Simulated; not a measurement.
## Electroresistance of NbB2/GaN/NbC

Both polarities of the barrier in NbB2/GaN/NbC, relaxed and compared. The lower electrode is NbB2 AlB2(0001), the upper one NbC rock salt(111); the barrier is GaN zinc blende(111) (whole bilayers). In the first transport cell, after relaxation, the nearest pair of electrode and barrier is Nb–N at 2.09 Å, along the normal, at the lower face and Nb–Ga at 3.07 Å, at a slant, at the upper one. All share a net of side 3.11 Å, which strains the lower electrode by +0.0 %, the upper one by -2.3 % and the barrier by -3.3 %, against typed lattice constants near PBE's. The first steps treat the bulk electrodes alone.

Method: PBE DFT, plane waves, PAW files, in the first sound run; inputs show where later runs differ.

This is a report of a sequence of runs, with most program output left out.

### 1. Starting point

Symmetry: P6/mmm, No. 191, hexagonal system. Conventional cell: a = 3.110 Å, b = 3.110 Å, c = 3.320 Å, α = 90.00°, β = 90.00°, γ = 120.00°. Nb has 12 B at 2.45 Å nearest. Nearest to B lie 3 B at 1.80 Å and 6 Nb at 2.45 Å. Farther neighbours are not listed.

As a file:

```cif
data_structure
_symmetry_space_group_name_H-M 'P 1'
_symmetry_Int_Tables_number 1
_cell_length_a 3.1100
_cell_length_b 3.1100
_cell_length_c 3.3200
_cell_angle_alpha 90.000
_cell_angle_beta 90.000
_cell_angle_gamma 120.000
_cell_volume 27.81
loop_
_atom_site_label
_atom_site_type_symbol
_atom_site_fract_x
_atom_site_fract_y
_atom_site_fract_z
_atom_site_occupancy
Nb1 Nb 0.00000 0.00000 0.00000 1
B2 B 0.33333 0.66667 0.50000 1
B3 B 0.66667 0.33333 0.50000 1
```

### 2. Layer spacing of the electrode, 3 atoms, electrode NbB2 AlB2(0001)

The electrode is held to the junction's net and relaxed along the normal; its spacing is used for the ideal lead layers.

input.yaml reads:

```yaml
crystal:
  lattice:
    - [3.11, 0.0, 0.0]
    - [-1.555, 2.6933390058, 0.0]
    - [0.0, 0.0, 3.32]
  atoms:
    - { symbol: Nb, position: [0.0, 0.0, 0.0] }
    - { symbol: B, position: [0.3333333333, 0.6666666667, 0.5] }
    - { symbol: B, position: [0.6666666667, 0.3333333333, 0.5] }
kpoints:
  mp_grid: { grid: [12, 12, 9] }
scf:
  occupations: { method: fermi_dirac, width: 0.1 }
  max_iter: 150
hamiltonian:
  xc: pbe
relax:
  f_tol: 0.01
  max_steps: 40
  cell: { fix: [a, b, angles] }
```

On the command line:

```console
$ dft run input.yaml --threads 4 --pin off --max-ram 12288MiB --backend cpu --events-out ev --progress --plain --runs-dir out
```

Elapsed: 1.4 s, on 4 threads of Intel Xeon 6975P-C (Granite Rapids), shared host; peak memory 0.42 GiB; 4.4 s of CPU time.

Step by step:

```tsv
step	energy less that of the first step (eV)	largest force component (eV/Å)	pressure (GPa)	volume (Å³)
1	0.0000	0.0000	0.43	27.81
2	-0.0002	0.0000	-0.62	27.92
3	-0.0002	0.0000	-0.36	27.89
4*	-0.0003	0.0000	-0.36	27.89
```

Relaxation steps marked * repeat the geometry before them on a plane-wave basis chosen anew for their cell, so energy and pressure can jump there.

The run keeps the 24 symmetry operations that it works with, so distortions that break them were not tested.

```tsv
conventional cell, symmetrised	before	after	change
a (Å)	3.110	3.110	+0.0 %
b (Å)	3.110	3.110	+0.0 %
c (Å)	3.320	3.330	+0.3 %
volume (Å³/atom)	9.27	9.30	+0.3 %
```

Final coordinates:

```xyz
3
Lattice="3.1100 0.0000 0.0000 -1.5550 2.6933 0.0000 0.0000 0.0000 3.3298" Properties=species:S:1:pos:R:3 pbc="T T T"
Nb    0.0000    0.0000    0.0000
B     0.0000    1.7956    1.6649
B     1.5550    0.8978    1.6649
```

Numbers from this step:

* free energy: -4866.3243 eV
* Fermi energy: 18.31 eV
* pressure: -0.3596 GPa

The cell grew by 0.3 % in volume.

### 3. Layer spacing of the electrode, 6 atoms, electrode NbC rock salt(111)

System of this step: NbC. The structure is trigonal, space group R-3m (No. 166). The conventional cell has a = 3.110 Å, b = 3.110 Å, c = 7.918 Å, α = 90.00°, β = 90.00°, γ = 120.00°. Nb has 6 C at 2.23 Å nearest. C has 6 Nb at 2.23 Å nearest. Farther neighbours are not listed.

input.yaml, the sections that differ from step 2:

```yaml
crystal:
  lattice:
    - [3.11, 0.0, 0.0]
    - [-1.555, 2.6933390058, 0.0]
    - [0.0, 0.0, 7.9176495079]
  atoms:
    - { symbol: Nb, position: [0.0, 0.0, 0.0] }
    - { symbol: C, position: [0.3333333333, 0.6666666667, 0.1666666667] }
    - { symbol: Nb, position: [0.6666666667, 0.3333333333, 0.3333333333] }
    - { symbol: C, position: [0.0, 0.0, 0.5] }
    - { symbol: Nb, position: [0.3333333333, 0.6666666667, 0.6666666667] }
    - { symbol: C, position: [0.6666666667, 0.3333333333, 0.8333333333] }
kpoints:
  mp_grid: { grid: [12, 12, 4] }
# scf, hamiltonian, relax: as in step 2
```

Wall time 3.2 s (4 threads); peak memory 0.52 GiB; 12 s of CPU time.

Step by step:

```tsv
step	energy less that of the first step (eV)	largest force component (eV/Å)	pressure (GPa)	volume (Å³)
1	0.0000	0.0000	6.45	66.32
2	-0.0016	0.0000	9.65	65.68
3	-0.0036	0.0000	8.12	65.98
4*	-0.0031	0.0000	8.11	65.98
```

Relaxation steps marked * repeat the geometry before them on a plane-wave basis chosen anew for their cell, so energy and pressure can jump there.

The run keeps the 36 symmetry operations that it works with, so distortions that break them were not tested.

```tsv
conventional cell, symmetrised	before	after	change
a (Å)	3.110	3.110	+0.0 %
b (Å)	3.110	3.110	+0.0 %
c (Å)	7.918	7.877	-0.5 %
volume (Å³/atom)	11.05	11.00	-0.5 %
```

Final coordinates:

```xyz
6
Lattice="3.1100 0.0000 0.0000 -1.5550 2.6933 0.0000 0.0000 0.0000 7.8775" Properties=species:S:1:pos:R:3 pbc="T T T"
Nb    0.0000    0.0000    0.0000
C     0.0000    1.7956    1.3129
Nb    1.5550    0.8978    2.6258
C     0.0000    0.0000    3.9387
Nb    0.0000    1.7956    5.2517
C     1.5550    0.8978    6.5646
```

This step gave:

```
free energy  : -14412.8845 eV
Fermi energy : 19.12 eV
pressure     : 8.108 GPa
```

The cell shrank by 0.5 % in volume.

### 4. Relaxing the interfaces, polarity N face on the lower electrode

System of this step: NbB2/GaN/NbC. The cell holds 18 atoms: 4 B, 4 Nb, 4 N, 4 Ga and 2 C. Its edges and angles: a = 3.110 Å, b = 3.110 Å, c = 38.366 Å, α = 90.0°, β = 90.0°, γ = 120.0°. Vacuum lies along c.

The starting distances are typed guesses, too rough for a quantity that is exponential in distance. A short slab in vacuum serves: only the barrier and the layers next to it are taken over, and later cells can add or drop layers in the barrier's middle. The dipole correction removes the field that unlike faces would set up across the vacuum.

input.yaml reads:

```yaml
crystal:
  lattice:
    - [3.11, 0.0, 0.0]
    - [-1.555, 2.6933390058, 0.0]
    - [0.0, 0.0, 38.3657641213]
  atoms:
    - { symbol: B, position: [0.33333333, 0.66666667, 0.2085192406] }
    - { symbol: B, position: [0.66666667, 0.33333333, 0.2085192406] }
    - { symbol: Nb, position: [0.0, 0.0, 0.251786983] }
    - { symbol: B, position: [0.33333333, 0.66666667, 0.2950547255] }
    - { symbol: B, position: [0.66666667, 0.33333333, 0.2950547255] }
    - { symbol: Nb, position: [0.0, 0.0, 0.3383224679] }
    - { symbol: "N", position: [0.0, 0.0, 0.4008782401] }
    - { symbol: Ga, position: [0.33333333, 0.66666667, 0.4183957543] }
    - { symbol: "N", position: [0.33333333, 0.66666667, 0.470948297] }
    - { symbol: Ga, position: [0.66666667, 0.33333333, 0.4884658112] }
    - { symbol: "N", position: [0.66666667, 0.33333333, 0.5410183539] }
    - { symbol: Ga, position: [0.0, 0.0, 0.5585358681] }
    - { symbol: "N", position: [0.0, 0.0, 0.6110884108] }
    - { symbol: Ga, position: [0.33333333, 0.66666667, 0.628605925] }
    - { symbol: Nb, position: [0.66666667, 0.33333333, 0.688294368] }
    - { symbol: C, position: [0.0, 0.0, 0.7226898318] }
    - { symbol: Nb, position: [0.33333333, 0.66666667, 0.7570852956] }
    - { symbol: C, position: [0.66666667, 0.33333333, 0.7914807594] }
kpoints:
  mp_grid: { grid: [8, 8, 1] }
scf:
  occupations: { method: fermi_dirac, width: 0.1 }
  max_iter: 150
hamiltonian:
  xc: pbe
efield:
  axis: 3
  dipole_correction: true
relax:
  f_tol: 0.04
  max_steps: 90
output:
  forces: true
```

The job ended after 19 s (4 threads; peak memory 1.1 GiB).

The steps of the relaxation:

```tsv
step	energy less that of the first step (eV)	largest force component (eV/Å)
1	0.0000	2.7281
2	-0.9455	1.5597
3	-1.1619	0.6971
4	-1.2171	0.1749
5	-1.2212	0.0414
6	-1.2215	0.0180
```

Forces are held to the 6 operations that the run works with; a distortion that breaks them can't arise in this run.

The atoms that moved most (Å):

```tsv
atom	dx	dy	dz	length
B2	0.000	0.000	0.244	0.244
B1	0.000	0.000	0.243	0.243
N13	0.000	0.000	-0.217	0.217
B4	0.000	0.000	0.216	0.216
B5	0.000	0.000	0.215	0.215
Nb3	0.000	0.000	0.206	0.206
N11	0.000	0.000	-0.200	0.200
C18	0.000	0.000	-0.184	0.184
```

This step gave:

* free energy: -36006.5301 eV
* Fermi energy: 6.016 eV
* work function, upper face: 6.820 eV
* work function, lower face: 6.152 eV
* dipole moment: -0.03092 e·Å
* dipole field: -0.01741 V/Å

The largest force component on a free atom ends at 0.018 eV/Å. The work functions of the outer faces are 6.15 and 6.82 eV.

### 5. The open system: T(E), polarity N face on the lower electrode, gap between the electrodes 13.4 Å

This step: PBE DFT, plane waves, PAW files; ballistic transmission by layer matching between semi-infinite leads.

System of this step: NbB2/GaN/NbC. The cell holds 45 atoms: 16 Nb, 14 B, 4 N, 4 Ga and 7 C. Cell: a = 3.110 Å, b = 3.110 Å, c = 68.820 Å, α = 90.0°, β = 90.0°, γ = 120.0°. Regions: left electrode, 22 atoms (8 Nb and 14 B); barrier, 8 atoms (4 N and 4 Ga); right electrode, 15 atoms (8 Nb and 7 C). Vacuum lies along c.

The relaxed core is set between ideal electrode layers (this cell holds 8 atomic planes between the electrodes; where that differs from the relaxed slab, whole periods were copied in or cut out without a new relaxation), which the solver continues as semi-infinite leads. A wide energy window on a coarse mesh (12×12) shows where the Fermi level lies against the barrier's bands; the projected density of states shows how far the metals' states reach in.

input.yaml reads:

```yaml
crystal:
  lattice:
    - [3.11, 0.0, 0.0]
    - [-1.555, 2.6933390058, 0.0]
    - [0.0, 0.0, 68.8195288789]
  atoms:
    - { symbol: Nb, position: [0.0, 0.0, 0.1017153142] }
    - { symbol: B, position: [0.33333333, 0.66666667, 0.1259076751] }
    - { symbol: B, position: [0.66666667, 0.33333333, 0.1259076751] }
    - { symbol: Nb, position: [0.0, 0.0, 0.1501000361] }
    - { symbol: B, position: [0.33333333, 0.66666667, 0.1742923971] }
    - { symbol: B, position: [0.66666667, 0.33333333, 0.1742923971] }
    - { symbol: Nb, position: [0.0, 0.0, 0.1984847581] }
    - { symbol: B, position: [0.33333333, 0.66666667, 0.2226771191] }
    - { symbol: B, position: [0.66666667, 0.33333333, 0.2226771191] }
    - { symbol: Nb, position: [0.0, 0.0, 0.2468694801] }
    - { symbol: B, position: [0.33333333, 0.66666667, 0.2710618411] }
    - { symbol: B, position: [0.66666667, 0.33333333, 0.2710618411] }
    - { symbol: Nb, position: [0.0, 0.0, 0.2952542021] }
    - { symbol: B, position: [0.33333333, 0.66666667, 0.3194465631] }
    - { symbol: B, position: [0.66666667, 0.33333333, 0.3194465631] }
    - { symbol: Nb, position: [0.0, 0.0, 0.3436389241] }
    - { symbol: B, position: [0.33333333, 0.66666667, 0.3678312851] }
    - { symbol: B, position: [0.66666667, 0.33333333, 0.3678312851] }
    - { symbol: Nb, position: [0.0, 0.0, 0.392023646] }
    - { symbol: B, position: [0.33333333, 0.66666667, 0.416216007] }
    - { symbol: B, position: [0.66666667, 0.33333333, 0.416216007] }
    - { symbol: Nb, position: [0.0, 0.0, 0.4393139627] }
    - { symbol: "N", position: [0.0, 0.0, 0.4696792016] }
    - { symbol: Ga, position: [0.33333333, 0.66666667, 0.4802847572] }
    - { symbol: "N", position: [0.33333333, 0.66666667, 0.5085677777] }
    - { symbol: Ga, position: [0.66666667, 0.33333333, 0.5191027666] }
    - { symbol: "N", position: [0.66666667, 0.33333333, 0.5472970688] }
    - { symbol: Ga, position: [0.0, 0.0, 0.5578747707] }
    - { symbol: "N", position: [0.0, 0.0, 0.5861156054] }
    - { symbol: Ga, position: [0.33333333, 0.66666667, 0.5977590942] }
    - { symbol: Nb, position: [0.66666667, 0.33333333, 0.634014469] }
    - { symbol: C, position: [0.0, 0.0, 0.6502750586] }
    - { symbol: Nb, position: [0.33333333, 0.66666667, 0.6693527223] }
    - { symbol: C, position: [0.66666667, 0.33333333, 0.6884303859] }
    - { symbol: Nb, position: [0.0, 0.0, 0.7075080495] }
    - { symbol: C, position: [0.33333333, 0.66666667, 0.7265857132] }
    - { symbol: Nb, position: [0.66666667, 0.33333333, 0.7456633768] }
    - { symbol: C, position: [0.0, 0.0, 0.7647410404] }
    - { symbol: Nb, position: [0.33333333, 0.66666667, 0.7838187041] }
    - { symbol: C, position: [0.66666667, 0.33333333, 0.8028963677] }
    - { symbol: Nb, position: [0.0, 0.0, 0.8219740313] }
    - { symbol: C, position: [0.33333333, 0.66666667, 0.841051695] }
    - { symbol: Nb, position: [0.66666667, 0.33333333, 0.8601293586] }
    - { symbol: C, position: [0.0, 0.0, 0.8792070222] }
    - { symbol: Nb, position: [0.33333333, 0.66666667, 0.8982846858] }
kpoints:
  mp_grid: { grid: [12, 12, 1] }
scf:
  occupations: { method: fermi_dirac, width: 0.1 }
  max_iter: 150
hamiltonian:
  xc: pbe
output:
  transmission:
    kmesh: [12, 12]
    e_range: [-2, 3]
    de: 0.1
    leads: [[9, 12], [37, 39]]
  dos: { projected: true, e_range: [-6, 5], de: 0.05 }
  write_potential: true
  write_density: true
  volumetric_format: npy
  elf: true
```

Elapsed: 1.7 min, on 4 threads; peak memory 4.4 GiB.

This step gave:

| Item | Value |
| --- | --- |
| free energy | -93467.5752 eV |
| Fermi energy | 13.37 eV |
| level to which the leads are filled | 0 eV from the Fermi level |
| transmission at the Fermi level (a spin, zone mean) | 0.001390 |
| channels of the lower lead | 1.410 |
| channels of the upper lead | 1.25 |
| potential step in the lower lead | 7.8 meV |
| potential step in the upper lead | 35.2 meV |

One spin. The transmission, zone mean by energy, zero at the Fermi level:

```tsv
energy (eV)	transmission, zone mean
-2.00	6.1e-4
-1.80	3.8e-5
-1.50	1.8e-5
-1.30	1.4e-5
-1.10	0.0153
-1.00	4.5e-4
-0.80	0.00104
-0.60	0.00459
-0.30	0.00679
-0.10	0.00106
0.00	0.00139
0.10	0.00159
0.20	0.00581
0.40	0.00133
0.60	0.0157
0.90	0.00134
1.10	2.1e-4
1.30	2.4e-4
1.60	2.8e-4
1.80	3.7e-4
2.00	0.00439
2.30	6.3e-4
2.50	0.00169
2.70	0.0404
2.80	0.00356
3.00	0.0186
```

One spin. Open channels, zone mean against energy, zero at the Fermi level:

```tsv
energy (eV)	lower lead	upper lead
-2.00	0.229	0.5
-1.80	0.257	0.292
-1.70	0.271	0.292
-1.50	0.312	0.451
-1.30	0.521	0.514
-1.10	0.785	0.604
-1.00	0.785	0.812
-0.80	0.743	0.938
-0.60	1.03	0.965
-0.40	1.08	0.972
-0.30	1.20	0.972
-0.10	1.33	1.25
0.00	1.41	1.25
0.10	1.35	1.33
0.20	1.40	1.29
0.40	1.71	1.39
0.60	1.92	1.35
0.80	2.12	1.43
0.90	2.08	1.72
1.10	1.97	1.72
1.30	2.12	1.81
1.40	1.95	1.60
1.60	1.66	1.81
1.80	1.81	1.97
2.00	1.76	2.18
2.10	1.74	2.12
2.30	2.15	1.79
2.50	1.98	1.48
2.70	2	1.31
2.80	2.17	1.35
3.00	1.77	1.19
```

Transmission over k1 and k2. At 0.0000 eV from the Fermi level.

Ten even steps from '0' (0.00 × 1e-3) to '9' (8.24 × 1e-3):
```
004224000000
940000049000
020000002000
920011100290
040010010040
000010001000
004001001004
909200111002
000020000002
900094000004
000000042240
009090009090
```
Columns: k1 (b1) from -0.5 to 0.417; rows upwards: k2 (b2) from -0.5 to 0.417.

Open channels of the lower lead over k1 and k2. At 0.0000 eV from the Fermi level.

Ten even steps from '_' (0.00) to '@' (5.00):
```
::__::====::__::::::::::
::::__==::==__::::::__::
====================::::
::==::==**::**==::==::::
::::====::****::====::::
______==****@@****==____
::::::====::****::====::
::::::==::==**::**==::==
==::::==================
::::__::::::__==::==__::
::::::::::::__::====::__
__::::==::::__::::==::::
```
Columns: k1 (b1) from -0.5 to 0.417; rows upwards: k2 (b2) from -0.5 to 0.417.

Open channels of the upper lead over k1 and k2. At 0.0000 eV from the Fermi level.

Values, 12 rows by 12 columns:
```
1.00 1.00 1.00 2.00 2.00 1.00 1.00 1.00 1.00 1.00 1.00 1.00
1.00 1.00 1.00 1.00 1.00 1.00 1.00 1.00 1.00 1.00 0.00 1.00
2.00 2.00 1.00 1.00 1.00 1.00 1.00 1.00 2.00 2.00 1.00 1.00
1.00 2.00 1.00 1.00 2.00 2.00 2.00 1.00 1.00 2.00 1.00 1.00
1.00 1.00 1.00 1.00 2.00 2.00 2.00 2.00 1.00 1.00 1.00 1.00
1.00 1.00 1.00 1.00 2.00 2.00 3.00 2.00 2.00 1.00 1.00 1.00
1.00 1.00 1.00 1.00 1.00 2.00 2.00 2.00 2.00 1.00 1.00 1.00
1.00 1.00 1.00 2.00 1.00 1.00 2.00 2.00 2.00 1.00 1.00 2.00
2.00 1.00 1.00 2.00 2.00 1.00 1.00 1.00 1.00 1.00 1.00 2.00
1.00 1.00 0.00 1.00 1.00 1.00 1.00 1.00 1.00 1.00 1.00 1.00
1.00 1.00 1.00 1.00 1.00 1.00 1.00 1.00 2.00 2.00 1.00 1.00
1.00 1.00 1.00 2.00 1.00 1.00 1.00 1.00 1.00 2.00 1.00 1.00
```
Columns: k1 (b1) from -0.5 to 0.417; rows upwards: k2 (b2) from -0.5 to 0.417.

Projected DOS an atom over height of the atomic layer and energy from the Fermi level. Layers: Nb B2 Nb B2 Nb B2 Nb B2 Nb B2 Nb B2 Nb B2 Nb N Ga N Ga N Ga N Ga Nb C Nb C Nb C Nb C Nb C Nb C Nb C Nb; projections on atoms miss part of the total, and the computed bands can run out at the top of the range; a column is the mean of 3 neighbouring layers, the last of those left over.

Ten even steps from '0' (0.00 states/eV) to '9' (1.72 states/eV), each cell a mean:
```
0000000000000
0000000000000
2111300011111
3131300148675
5353500234254
4363400346365
5242300234357
5242300114233
4242300213232
4232300212223
4121400112116
4111200211114
2010101511113
0000011411111
2010232200000
2111243201111
2121343212223
3343442333335
3443332499996
3454331276674
2222221132332
1222200122221
```
Columns: height of the atomic layer (Å) from 8.66 to 61.2 (not evenly spaced); rows upwards: energy from the Fermi level (eV) from -6 to 5.

ELF in the ca plane at fractional y = 0.667, with atoms of B and Ga and N and Nb and C within 0.2 Å of it. It is the smooth field of the valence electrons, not physical close to the nuclei.

Ten even steps from '0' (0.00) to '9' (0.70), each cell a mean:
```
00000000000012222245435886335434786435534787
00000000000012222245435776335434776335534777
00000000000012343333237998423236998523335899
00000000000123566543369889742358889742258988
00000000000125789876687215864578315874478413
00000000000125789876687105864578204874478303
00000000000124566643468778743368878853358878
00000000000012343333237998533336998533336999
```
Columns run along c (16.0 Å, from fractional 0.00 to 0.23 of the cell), rows up along a (3.1 Å). Atoms in or near the plane, at fractional coordinates: B at (0.13, 0.33), B at (0.17, 0.33), B at (0.22, 0.33).

Valence density in the ca plane at fractional y = 0.667, with atoms of B and Ga and N and Nb and C within 0.2 Å of it. It is the smooth field of the valence electrons, not physical close to the nuclei.

Ten steps, logarithmic in the rise over the least value, from '0' (0 e/Å³) to '9' (28 e/Å³), each cell a mean:
```
11111222211111222100111100000111101122210011
11111222211111222111121100000111101122210011
12211122111221121100111110011211000111110011
12221111112222111000013432123331000000000001
22222111122222110000026984235542000000000001
22222111122122110000026984245542000000000001
12221111112222111000013542124431000000000001
12221111112221121100112211011221000111100001
```
Columns run along c (16.0 Å, from fractional 0.36 to 0.59 of the cell), rows up along a (3.1 Å). Atoms in or near the plane, at fractional coordinates: B at (0.37, 0.33), B at (0.42, 0.33), Ga at (0.48, 0.33), N at (0.51, 0.33).

Electrostatic potential energy in the ca plane at fractional y = 0.667, with atoms of B and Ga and N and Nb and C within 0.2 Å of it. With pseudopotentials it is smooth inside the atoms' cores, unlike the true potential.

Ten even steps from '0' (-36 eV) to '9' (16 eV), each cell a mean:
```
65678888875578888875579999999999987789998778
65578888865578888865579999999999987789998778
77788888887788888887789999878999988899999888
88888657888898656898899997555798558999999999
99986002899997101799999986555574005999999999
99986002799996101799999986555574004999999999
98888536898898536899999997555688448999999999
87788888887788888887789999877899988899999888
```
Columns run along c (16.0 Å, from fractional 0.34 to 0.57 of the cell; values clipped at the 3rd and 97th percentile), rows up along a (3.1 Å). Atoms in or near the plane, at fractional coordinates: B at (0.37, 0.33), B at (0.42, 0.33), Ga at (0.48, 0.33), N at (0.51, 0.33).

At the Fermi level the transmission is 0.0014, as a zone mean for one spin on this coarse mesh. At the Fermi level the layers of this cell's barrier hold from 0.0083 to 0.12 states an eV and atom. In the worse lead the potential repeats within 35 meV, which the program flags as too much for a lead, so G carries that doubt.

(Part 1 of 3 ends here.)

[Logs are printed without paths, hosts, clocks, repeated set-up lines and the standing remarks that a program may print on its own settings, such as how far it seeks lower states.]

[Hosts, paths, dates, database ids (printed as entryN), source tags and the programs' standing remarks are cut or masked in the printed files.]
